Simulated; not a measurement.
# Hg2Ge (model cell, started as cuprite): phonon inputs changed, part 2 of 2

Aim: a phonon run on Hg2Ge (model cell, started as cuprite) at the usual settings, then tests of other inputs against it.

DFT PBEsol, scalar-relativistic, plane waves, PAW.

So far. Step 2 (Phonons on a q mesh): Symmetry leaves 1 wavevectors to solve. The lowest mode among them, the acoustic zeros apart, lies at Γ and is real, 15.2 cm⁻¹.

The structure was built from a prototype and need not be the compound's stable phase.

In doubt: the program warns that the response may not be converged on this k-mesh (step 3), which bears on the force constants and all frequencies.

### 3. Test: Gaussian smearing 0.01 eV

The change under test: Gaussian smearing 0.01 eV. Smearing changes how the states near the Fermi level or the gap screen a displacement. Against the base run the input also has no Raman tensors.

Contents of input.yaml:

```yaml
crystal:
  lattice:
    - [5.7986974218, 0.0, 0.0]
    - [0.0, 5.7986974218, 0.0]
    - [0.0, 0.0, 5.7986974218]
  atoms:
    - { symbol: Ge, position: [0.0, 0.0, 0.0] }
    - { symbol: Ge, position: [0.5, 0.5, 0.5] }
    - { symbol: Hg, position: [0.25, 0.25, 0.25] }
    - { symbol: Hg, position: [0.75, 0.75, 0.25] }
    - { symbol: Hg, position: [0.75, 0.25, 0.75] }
    - { symbol: Hg, position: [0.25, 0.75, 0.75] }
kpoints:
  mp_grid: { grid: [4, 4, 4] }
hamiltonian:
  xc: pbesol
scf:
  occupations: { method: gaussian, width: 0.01 }
output:
  eigenvalues: true
phonons:
  method: dfpt
  dielectric: true
  rigid_motions: translations
  qmesh: [1, 1, 1]
  temperatures: { t_max: 1000, t_step: 50 }
  qpath:
    path:
      - [[0.0, 0.0, 0.0], [0.0, 0.5, 0.0], [0.5, 0.5, 0.0], [0.0, 0.0, 0.0], [0.5, 0.5, 0.5], [0.0, 0.5, 0.0]]
      - [[0.5, 0.5, 0.5], [0.5, 0.5, 0.0]]
    npoints: 10
```

On the command line:

```console
dft run input.yaml --threads 8 --pin off --max-ram 14336MiB --backend cpu --events-out ev --progress --plain --runs-dir out
```

Numbers of over 12 decimals in the logs are rounded to 6 here.

Output:

```text
[...]
Crystal: 6 atoms, lattice volume = 194.981 Å³
Basis set: ecut = 420 eV, 3791 PW (Γ), exchange–correlation on 80×80×80 points (8 copies of the dense FFT grid, shifted against one another)
Bands: 65, of which v1, the nominal top of the filled ones, is band 54 counted from 1 (53 counted from 0)
Symmetry: 48 space group operations
k-points: 24 of 64 (irreducible under 2 space group operations, time reversal used)
[...]
SCF iter   1: F=—  HF=-63177.842183 eV  |F-HF|=—  |Δ(HF+E_count)|=         —  Δρ=2.48e-3  dr2=2.63e-2  ethr=1.77e-3  ⟨swp⟩=6.0  Hψ=5826  notcnv=0
[...]
SCF iter  10: F=-63177.839053 eV  HF=-63177.839053 eV  |F-HF|=2.91e-11  |Δ(HF+E_count)|=  1.82e-10  Δρ=3.82e-8  dr2=4.05e-12  ethr=1.00e-12  ⟨swp⟩=11.4  Hψ=7630  notcnv=0
SCF 1 converged in 10 iterations: F = -63177.839053 eV  dr2 = 4.05e-12
[...]
Bands: 55, of which v1, the nominal top of the filled ones, is band 54 counted from 1 (53 counted from 0)
k-points: 20 of 512
[...]
Eigensolver: Dense (20 Hₖ)
SCF iter   1: F=—  HF=-63177.485604 eV  |F-HF|=—  |Δ(HF+E_count)|=         —  Δρ=4.10e-4  dr2=2.39e-4  ethr=1.00e-1
[...]
SCF iter   6: F=-63177.485583 eV  HF=-63177.485583 eV  |F-HF|=6.26e-9  |Δ(HF+E_count)|=   2.29e-7  Δρ=1.30e-6  dr2=3.32e-9  ethr=1.58e-10
SCF 1 converged in 6 iterations: F = -63177.485583 eV  dr2 = 3.32e-9
[...]
SCF converged after 10 iterations
Free energy (F): -63177.839053 eV
[...]
Internal energy: -63177.839053 eV  (E = F + TS)
E sigma→0 (E₀):  -63177.839053 eV
Fermi energy:    7.739571 eV
[...]
--- Band table (eV; the first three rows and the last of 24) ---
  k-point 0: bands = [... 50 lower, 4.2325, 6.9988, 6.9988, 6.9988, 8.0981, 8.0981, 8.2704, 12.0665, ... 7 higher]
  k-point 1: bands = [... 50 lower, 4.2189, 5.6758, 7.0796, 7.0796, 8.4761, 9.0753, 9.7066, 11.0061, ... 7 higher]
  k-point 2: bands = [... 50 lower, 4.3118, 4.3118, 7.1495, 7.1495, 9.5235, 9.5235, 10.9393, 10.9393, ... 7 higher]
  k-point 23: bands = [... 50 lower, 3.5603, 5.6465, 5.6465, 5.6465, 10.2147, 10.5887, 10.5887, 10.5887, ... 7 higher]
[...]
ASR residual: 4.831e-5 → 0.000e0 eV/Å²; symmetrization residual: 1.337e-5 eV/Å²
  ASR residual per site (eV/Å²): 4.83e-5 4.83e-5 1.39e-5 1.39e-5 1.39e-5 1.39e-5
[...]
ε∞ (high-frequency dielectric tensor):
       14.406399     0.000000     0.000000
        0.000000    14.406399     0.000000
        0.000000     0.000000    14.406399
  ε⁰ (static dielectric tensor: ions relaxed, cell fixed):
       18.298543    -0.000000     0.000000
       -0.000000    18.298543    -0.000000
        0.000000    -0.000000    18.298543
  ε⁰ − ε∞ (ionic part):
        3.892144    -0.000000     0.000000
       -0.000000     3.892144    -0.000000
        0.000000    -0.000000     3.892144
[...]
Born effective charges Z* (e; rows j = field, columns β = displacement):
    site 0:
        -0.32384   -0.00000   -0.00000
        -0.00000   -0.32384    0.00000
         0.00000    0.00000   -0.32384
    site 1:
        -0.32384   -0.00000   -0.00000
        -0.00000   -0.32384    0.00000
         0.00000    0.00000   -0.32384
    site 2:
         0.16192    1.33510    1.33510
         1.33510    0.16192    1.33510
         1.33510    1.33510    0.16192
    site 3:
         0.16192    1.33510   -1.33510
         1.33510    0.16192   -1.33510
        -1.33510   -1.33510    0.16192
    site 4:
         0.16192   -1.33510    1.33510
        -1.33510    0.16192   -1.33510
         1.33510   -1.33510    0.16192
    site 5:
         0.16192   -1.33510   -1.33510
        -1.33510    0.16192    1.33510
        -1.33510    1.33510    0.16192
  Z* charge neutrality: 2.297e-3 e pre-enforcement
  solved inside a basis spanned on kpoints, on 8×8×8 k-points, its susceptibility summed on 10×10×10: ε∞ is read to err by 7.7e-2, Z* by 2.7e-2 e (field_mesh: kpoints solves on kpoints); Z* is corrected for what the basis lacks
  optical modes at Γ without the LO–TO term, one row a degenerate level:
      ω (cm⁻¹)  modes    IR ((D/Å)²/amu)
         15.21      3             0.0000
         56.49      3             3.3043
         62.92      2             0.0000
        142.82      1             0.0000
        183.91      3             0.0000
        240.29      3             1.8520
  optical modes at Γ + LO–TO along q̂ = [1.0000, 0.0000, 0.0000]:
      ω (cm⁻¹)  modes    IR ((D/Å)²/amu)
         15.21      3             0.0000
         56.49      2             2.2029
         62.92      2             0.0000
         63.41      1             1.0823
        142.82      1             0.0000
        183.91      3             0.0000
        240.29      2             1.2347
[...]
optical modes at Γ + LO–TO along q̂ = [0.0000, 1.0000, 0.0000]:
      ω (cm⁻¹)  modes    IR ((D/Å)²/amu)
[...]
142.82      1             0.0000
        183.91      3             0.0000
        240.29      2             1.2347
        241.28      1             0.6364
  optical modes at Γ + LO–TO along q̂ = [0.0000, 0.0000, 1.0000]:
      ω (cm⁻¹)  modes    IR ((D/Å)²/amu)
         15.21      3             0.0000
         56.49      2             2.2029
         62.92      2             0.0000
         63.41      1             1.0823
        142.82      1             0.0000
        183.91      3             0.0000
        240.29      2             1.2347
        241.28      1             0.6364
--- Phonons (arbitrary-q DFPT): 1 irreducible q on the 1×1×1 mesh ---
[...]
interpolated dispersion: 63 rows × 18 modes
[...]
```

The job ended after 49 s (8 threads of Arm Neoverse V1, shared host; peak memory 1.8 GiB; 5.9 min of CPU time).

This step gave:

| Item | Value |
| --- | --- |
| sum-rule residual before enforcement | 4.83e-5 eV/Å² |
| miss of the charge sum rule | 0.002297 e |
| estimated error of the dielectric tensor | 0.07654 |
| estimated error of the Born charges | 0.02722 e |
| mean high-frequency dielectric constant | 14.41 |
| largest Born charge (third of the trace) | -0.3238 e |
| mean static dielectric constant | 18.30 |

Frequencies (cm⁻¹) solved at each irreducible wavevector; negative means imaginary. Frequencies by wavevector, by row:

```csv
q in reciprocal lattice units,star,mode 1,mode 2,mode 3,mode 4,mode 16,mode 17,mode 18
0 0 0,1,0,0,0,15.2,240.3,240.3,240.3
```

Without the LO-TO term. Patterns of degenerate modes are one choice out of their space. Modes at Γ, with each element's share of the kinetic energy:

```csv
mode,frequency (cm⁻¹),symmetry,Ge %,Hg %
1,0.0,acoustic,15,85
2,0.0,acoustic,15,85
3,0.0,acoustic,15,85
4,15.2,T2u,0,100
5,15.2,T2u,0,100
6,15.2,T2u,0,100
7,56.5,T1u,15,85
8,56.5,T1u,15,85
9,56.5,T1u,15,85
10,62.9,Eu,0,100
11,62.9,Eu,0,100
12,142.8,A2u,0,100
13,183.9,T2g,100,0
14,183.9,T2g,100,0
15,183.9,T2g,100,0
16,240.3,T1u,70,30
17,240.3,T1u,70,30
18,240.3,T1u,70,30
```

Displacements in mode 4 (15.2 cm⁻¹), the largest set to 1:
```
Ge1  0.00  0.00  0.00
Ge2  0.00  0.00  0.00
Hg3  0.51 -0.61  0.11
Hg4  0.39 -0.49 -0.11
Hg5 -0.39  0.61  1.00
Hg6 -0.51  0.49 -1.00
```

Displacements in mode 18 (240.3 cm⁻¹), the largest set to 1:
```
Ge1  0.00  1.00 -0.81
Ge2  0.00  1.00 -0.81
Hg3 -0.03 -0.06  0.00
Hg4 -0.27 -0.30  0.30
Hg5  0.27 -0.30  0.30
Hg6  0.03 -0.06  0.00
```

With Gaussian smearing 0.01 eV the modes on the same q mesh, paired by rank, move by less than 0.1 cm⁻¹. The gap is many times the width, so the smearing changes the occupations by next to nothing.

The log warns of the k mesh: “the force constants stand on the 4×4×4 k-mesh, whose period is 8.01 times the interband length at k = (0.0000, 0.0000, 0.0000), direct gap 1.099 eV, under 14: take them and everything formed from them as unconverged”.

### 4. Test: looser force threshold

The change under test: looser force threshold. Small displacements give small forces, which a loose threshold can swamp. Against the base run the input also has finite displacements, to which this key belongs, in place of linear response, in the unit cell, no Raman tensors and a cap on SCF iterations.

input.yaml, the sections that differ from step 3:

```yaml
scf:
  occupations: { method: fixed }
  max_iter: 100
phonons:
  method: fd
  dielectric: true
  rigid_motions: translations
  supercell: [1, 1, 1]
  dr2_threshold: 0.0001
  amplitude: 0.002
# crystal, kpoints, hamiltonian, output: as in step 3
```

Output:

```text
Warning: phonons.dr2_threshold = 1e-4 eV is looser than this run's default, which is 1e-7 eV or tighter. The error in the forces grows as the threshold's square root, so leave the key out unless less accurate forces are enough
[...]
Crystal: 6 atoms, lattice volume = 194.981 Å³
Basis set: ecut = 420 eV, 3791 PW (Γ), exchange–correlation on 80×80×80 points (8 copies of the dense FFT grid, shifted against one another)
Bands: 65, of which v1, the nominal top of the filled ones, is band 54 counted from 1 (53 counted from 0)
Symmetry: 48 space group operations
k-points: 10 of 64
[...]
SCF iter   1: F=—  HF=-63177.842825 eV  |F-HF|=—  |Δ(HF+E_count)|=         —  Δρ=2.49e-3  dr2=2.66e-2  ethr=1.77e-3  ⟨swp⟩=5.0  Hψ=2063  notcnv=0  defer=86
[...]
SCF iter   6: F=-63177.839052 eV  HF=-63177.839052 eV  |F-HF|=3.54e-7  |Δ(HF+E_count)|=   9.00e-7  Δρ=1.69e-5  dr2=4.98e-7  ethr=1.84e-9  ⟨swp⟩=10.1  Hψ=3521  notcnv=0
SCF 1 converged in 6 iterations: F = -63177.839052 eV  dr2 = 4.98e-7
[...]
k-points: 18 of 64 (irreducible under 8 space group operations, time reversal used)
[...]
iter 1 solved again at ethr=1.38e-7 eV; its pass at ethr=3.10e-3 eV (dr2=1.49e-4 eV) is discarded
[...]
SCF iter   6: F=-63177.839053 eV  HF=-63177.839053 eV  |F-HF|=0.00e0  |Δ(HF+E_count)|=  1.46e-11  Δρ=4.60e-8  dr2=3.66e-12  ethr=1.00e-12  ⟨swp⟩=8.9  Hψ=3991  notcnv=0
SCF 2 converged in 6 iterations: F = -63177.839053 eV  dr2 = 3.66e-12
[...]
Bands: 55, of which v1, the nominal top of the filled ones, is band 54 counted from 1 (53 counted from 0)
k-points: 20 of 512
[...]
Eigensolver: Dense (20 Hₖ)
SCF iter   1: F=—  HF=-63177.489167 eV  |F-HF|=—  |Δ(HF+E_count)|=         —  Δρ=4.13e-4  dr2=2.42e-4  ethr=1.00e-1
[...]
SCF iter   6: F=-63177.489144 eV  HF=-63177.489144 eV  |F-HF|=6.42e-9  |Δ(HF+E_count)|=   2.29e-7  Δρ=1.31e-6  dr2=3.49e-9  ethr=1.60e-10
SCF 1 converged in 6 iterations: F = -63177.489144 eV  dr2 = 3.49e-9
[...]
Symmetry: 4 space group operations
k-points: 21 of 64 (time reversal used)
[...]
SCF iter   2: F=-63177.839032 eV  HF=-63177.839033 eV  |F-HF|=2.95e-9  |Δ(HF+E_count)|=   4.28e-5  Δρ=2.88e-5  dr2=8.38e-7  ethr=3.83e-9  ⟨swp⟩=5.0  Hψ=5066  notcnv=0
SCF 2 converged in 2 iterations: F = -63177.839032 eV  dr2 = 8.38e-7
Symmetry: 2 space group operations
k-points: 24 of 64 (time reversal used)
[...]
SCF iter   2: F=-63177.839042 eV  HF=-63177.839042 eV  |F-HF|=2.32e-8  |Δ(HF+E_count)|=   4.27e-5  Δρ=2.58e-5  dr2=6.94e-7  ethr=2.76e-9  ⟨swp⟩=5.0  Hψ=5544  notcnv=0
SCF 3 converged in 2 iterations: F = -63177.839042 eV  dr2 = 6.94e-7
[...]
SCF converged after 6 iterations
Free energy (F): -63177.839052 eV
[...]
Internal energy: -63177.839052 eV  (E = F + TS)
E sigma→0 (E₀):  -63177.839052 eV
Fermi energy:    7.380817 eV
[...]
--- Band table (eV; the first three rows and the last of 10) ---
  k-point 0: bands = [... 50 lower, 4.2325, 6.9987, 6.9987, 6.9987, 8.0980, 8.0980, 8.2703, 12.0665, ... 7 higher]
  k-point 1: bands = [... 50 lower, 4.2189, 5.6757, 7.0795, 7.0795, 8.4760, 9.0752, 9.7065, 11.0061, ... 7 higher]
  k-point 2: bands = [... 50 lower, 4.3117, 4.3117, 7.1494, 7.1494, 9.5234, 9.5234, 10.9393, 10.9393, ... 7 higher]
  k-point 9: bands = [... 50 lower, 3.5603, 5.6464, 5.6464, 5.6464, 10.2146, 10.5886, 10.5886, 10.5886, ... 7 higher]
--- Phonons: 2 displaced members + reference (amplitude 0.002 Å, Σ member SCF iterations 4) ---
  symmetry images taken by strict's conditions (phonons.symmetry_images: auto; settled by no image being taken that strict refuses)
  ASR residual: 1.853e-1 → 0.000e0 eV/Å²; symmetrization residual: 4.510e-3 eV/Å²
  largest component of a force at the reference: 1.4e-28 eV/Å
  ASR residual per site (eV/Å²): 1.85e-1 1.85e-1 1.59e-1 1.59e-1 1.59e-1 1.59e-1
[...]
Unit cell's response to a homogeneous field: 3 representative field directions (Σ response iterations 12)
  ε∞ (high-frequency dielectric tensor):
       14.405697     0.000000     0.000000
        0.000000    14.405697     0.000000
        0.000000     0.000000    14.405697
  ε⁰ (static dielectric tensor: ions relaxed, cell fixed):
       18.300883     0.000000     0.000000
        0.000000    18.300883    -0.000000
        0.000000    -0.000000    18.300883
  ε⁰ − ε∞ (ionic part):
        3.895186     0.000000     0.000000
        0.000000     3.895186    -0.000000
        0.000000    -0.000000     3.895186
[...]
that mode's ω² lies WITHIN that bound: the repairs may have decided a large share of ε⁰
  Born effective charges Z* (e; rows j = field, columns β = displacement):
    site 0:
        -0.32357    0.00000    0.00000
         0.00000   -0.32357    0.00000
        -0.00000   -0.00000   -0.32357
    site 1:
        -0.32357    0.00000    0.00000
         0.00000   -0.32357    0.00000
        -0.00000   -0.00000   -0.32357
    site 2:
         0.16179    1.33516    1.33516
         1.33516    0.16179    1.33516
         1.33516    1.33516    0.16179
    site 3:
         0.16179    1.33516   -1.33516
         1.33516    0.16179   -1.33516
        -1.33516   -1.33516    0.16179
    site 4:
         0.16179   -1.33516    1.33516
        -1.33516    0.16179   -1.33516
         1.33516   -1.33516    0.16179
    site 5:
         0.16179   -1.33516   -1.33516
        -1.33516    0.16179    1.33516
        -1.33516    1.33516    0.16179
  Z* charge neutrality: 2.317e-3 e pre-enforcement
  solved inside a basis spanned on the 4×4×4 k-mesh, on 8×8×8 k-points, its susceptibility summed on 10×10×10: ε∞ is read to err by 7.7e-2, Z* by 2.7e-2 e; Z* is corrected for what the basis lacks
  optical modes at Γ without the LO–TO term, one row a degenerate level:
      ω (cm⁻¹)  modes    IR ((D/Å)²/amu)
         16.14      3             0.0000
         56.31      3             3.2856
         62.11      2             0.0000
        143.22      1             0.0000
        184.95      3             0.0000
        241.01      3             1.8708
  optical modes at Γ + LO–TO along q̂ = [1.0000, 0.0000, 0.0000]:
      ω (cm⁻¹)  modes    IR ((D/Å)²/amu)
         16.14      3             0.0000
         56.31      2             2.1904
         62.11      2             0.0000
         63.21      1             1.0761
        143.22      1             0.0000
        184.95      3             0.0000
        241.01      2             1.2472
[...]
optical modes at Γ + LO–TO along q̂ = [0.0000, 1.0000, 0.0000]:
      ω (cm⁻¹)  modes    IR ((D/Å)²/amu)
[...]
143.22      1             0.0000
        184.95      3             0.0000
        241.01      2             1.2472
        242.01      1             0.6427
  optical modes at Γ + LO–TO along q̂ = [0.0000, 0.0000, 1.0000]:
      ω (cm⁻¹)  modes    IR ((D/Å)²/amu)
         16.14      3             0.0000
         56.31      2             2.1904
         62.11      2             0.0000
         63.21      1             1.0761
        143.22      1             0.0000
        184.95      3             0.0000
        241.01      2             1.2472
        242.01      1             0.6427
[...]
```

Wall time 39 s (8 threads); peak memory 1.5 GiB.

The run finished. A setting was moved off its sound value on purpose, so it serves as a test and not as the result.

The fault put into the input: a force threshold too loose for the displacement.

### 5. What came out

```
highest optical mode at the zone centre (no LO-TO term), base                      : 240 cm⁻¹
lowest optical zone-centre mode, base                                              : 15.2 cm⁻¹
highest optical mode at the zone centre (no LO-TO term), Gaussian smearing 0.01 eV : 240 cm⁻¹
lowest optical zone-centre mode, Gaussian smearing 0.01 eV                         : 15.2 cm⁻¹
```

In words: Of the tests that ran, the largest move (1.0 cm⁻¹) comes with looser force threshold. With Gaussian smearing 0.01 eV the modes on the same q mesh, paired by rank, move by less than 0.1 cm⁻¹. The gap is many times the width, so the smearing changes the occupations by next to nothing. With finite displacements and looser force threshold in place of linear response, the modes at Γ move by up to 1.0 cm⁻¹, and the result is not to be trusted. With the field response the log warns that the k mesh is coarse for the force constants too, so the frequencies may not be converged. The q mesh is too sparse to interpolate, so only the solved wavevectors are given. The program warns that the interpolation holds no quadrupole term, so branches close to Γ can be off in this crystal. Spin-orbit coupling is left out, which can matter for the heavy elements here. The starting cell was built on a prototype and not taken from a measurement, so the phase need not exist. These are harmonic frequencies at zero temperature: anharmonic shifts, linewidths and thermal expansion are left out.

[Logs are printed without paths, hosts, clocks, repeated set-up lines and the standing remarks that a program may print on its own settings, such as how far it seeks lower states.]

[Hosts, paths, dates, database ids (printed as entryN), source tags and the programs' standing remarks are cut or masked in the printed files.]
